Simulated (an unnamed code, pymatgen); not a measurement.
**What does GeW₃ look like in a diffractometer?**

Space group Fm-3m (no. 225), a = 6.3245 Å.

```csv
site,atom,x,y,z
4a,W,0,0,0
8c,W,1/4,3/4,3/4
4b,Ge,1/2,0,0
```

A made-up structure: cell and coordinates come from a PBE relaxation of a made-up starting structure.

Predict the lines for neutrons of λ = 1.622 Å, 10° to 90° (all lines), with no thermal factor.

```tsv
2θ (°)	d (Å)	I	hkl
25.665	3.6515	3.6	111
29.720	3.1623	2.1	200
42.531	2.2361	100.0	220
50.338	1.9069	3.2	311
52.745	1.8257	1.0	222
61.717	1.5811	27.1	400
67.966	1.4509	2.0	331
69.984	1.4142	1.9	420
77.835	1.2910	79.8	422
83.565	1.2172	2.1	511, 333
```

The strongest lines are 220 at 42.53°, 422 at 77.83° and 400 at 61.72°. Calculated with pymatgen: kinematic powder neutron diffraction, constant wavelength, bound coherent scattering lengths of natural elements, Lorentz factor 1/(sin² θ cos θ), nuclear scattering alone.

Intensity goes as |F|² × multiplicity × Lorentz factor, with F = Σ b exp(−B s²) × Σ exp 2πi(hx + ky + lz) over the elements, s = sin θ/λ (b in fm):

| hkl | s (Å⁻¹) | W: b·T × phase sum | Ge: b·T × phase sum | abs F | m | L | I |
| --- | --- | --- | --- | --- | --- | --- | --- |
| 220 | 0.224 | 4.86 × (12.00) | 8.19 × (4.00) | 91.1 | 12 | 8.2 | 100.0 |
| 331 | 0.345 | 4.86 × (4.00) | 8.19 × (-4.00) | 13.3 | 24 | 3.9 | 2.0 |
| 311 | 0.262 | 4.86 × (4.00) | 8.19 × (-4.00) | 13.3 | 24 | 6.1 | 3.2 |

For 220, |F| is 100 % of what all atoms in phase would give; for 311 it is 15 %.

Run times and hardware (GeW3), all on 4 threads of AMD EPYC 7B13 (Zen 3), shared host:

| program | run | level | atoms | k-mesh | cutoff | wall time |
| --- | --- | --- | --- | --- | --- | --- |
| pymatgen | neutron powder pattern | – | – | – | – | 1.8 s |
| unnamed code | cell relaxation | PBE | 4 | 7×7×7 | 420 eV | 4 s |

[Logs are printed without paths, hosts, clocks, repeated set-up lines and the standing remarks that a program may print on its own settings, such as how far it seeks lower states.]

[A formula made up here can match a known compound.]
